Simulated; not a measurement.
# PbO (model cell, started as CsCl type), mode at q = (0, -0.5, -0.5) of 205.8i cm⁻¹, pattern of space group no. 65: energy from the parent against largest atomic shift, fitted and tested on a withheld row

System: PbO (model cell, started as CsCl type), mode at q = (0, -0.5, -0.5) of 205.8i cm⁻¹, pattern of space group no. 65, 2 Pb and 2 O in the cell. Cell as run: a = 3.124, b = 4.418, c = 4.418 Å, angles 90.0, 90.0, 90.0°, 4 atoms. From the study “What PbO (model cell, started as CsCl type) distorts into”.

Method: DFT LDA, scalar-relativistic, plane waves, PAW. Settings shared by all rows: cutoff 420 eV. Each path keeps the symmetry of its pattern, so a lower phase may lie along a pattern not tried. Spin-orbit coupling is left out, which can matter for the heavy elements here. The starting cell was built on a prototype and not taken from a measurement, so the phase need not exist.

Results; the value marked ? is withheld:

```csv
largest atomic shift (Å),energy from the parent (meV/atom)
0,0.00
0.04,-0.84
0.08,?
0.14,-6.98
0.22,-7.89
0.32,11.31
```

**Question.** What energy from the parent should the row at largest atomic shift = 0.08 Å hold? Fit a suitable law to the other rows.

**Law.** Measured from the parent, where it is zero, the energy is expanded in even powers of the amplitude, as for a mode whose two signs are alike. In symbols, E = c2 u² + c4 u⁴ + c6 u⁶, with energy from the parent in meV/atom.

**Fit.** Least squares on 4 rows gives c2 = -507.232, c4 = 8081.29 and c6 = -20012.3.

| largest atomic shift (Å) | computed | fit | computed − fit |
| --- | --- | --- | --- |
| 0.04 | -0.84 | -0.791 | -0.049 |
| 0.14 | -6.98 | -6.988 | 0.008 |
| 0.22 | -7.89 | -7.888 | -0.002 |
| 0.32 | 11.31 | 11.310 | 0.000 |

The quadratic term is negative, so the parent is unstable along this mode; the fit's minimum lies at u = 0.19 Å, 8.72 meV/atom down.

**Prediction.** At largest atomic shift = 0.08 Å the law predicts -2.921 meV/atom. The computed value is -3.01 meV/atom, 0.089 below the prediction (3.1 % of it). The row lies between fitted rows, so this is an interpolation.

Measured cost of this study's runs, whether or not they are used above (LDA, PbO, cutoff 420 eV), all on 4 threads of Arm Neoverse V2, shared host:

| run | atoms | k-mesh | q-mesh | runs | wall time |
| --- | --- | --- | --- | --- | --- |
| SCF | 2 | 6×6×6 to 12×12×12 | – | 26 | 0.34 to 2.6 s each |
| cell relaxation | 2 | 8×8×8 to 15×15×14 | – | 9 | 1 s to 1.8 min each |
| DFPT phonons | 2 | 12×12×12 to 15×15×14 | various | 3 | 5.2 s to 2.4 min each |
| DFPT phonons and Raman tensors | 2 | 8×8×8 to 9×9×9 | – | 2 | 89 s to 2.9 min each |
| SCF | 4 | 10×8×8 | – | 14 | 1.5 to 2.7 s each |
| cell relaxation | 4 | 10×8×8 to 10×14×8 | – | 2 | 45 to 57 s each |
| DFPT phonons | 4 | 10×14×8 | – | 1 | 55 s |

[Logs are printed without paths, hosts, clocks, repeated set-up lines and the standing remarks that a program may print on its own settings, such as how far it seeks lower states.]

[Hosts, paths, dates, database ids (printed as entryN), source tags and the programs' standing remarks are cut or masked in the printed files.]
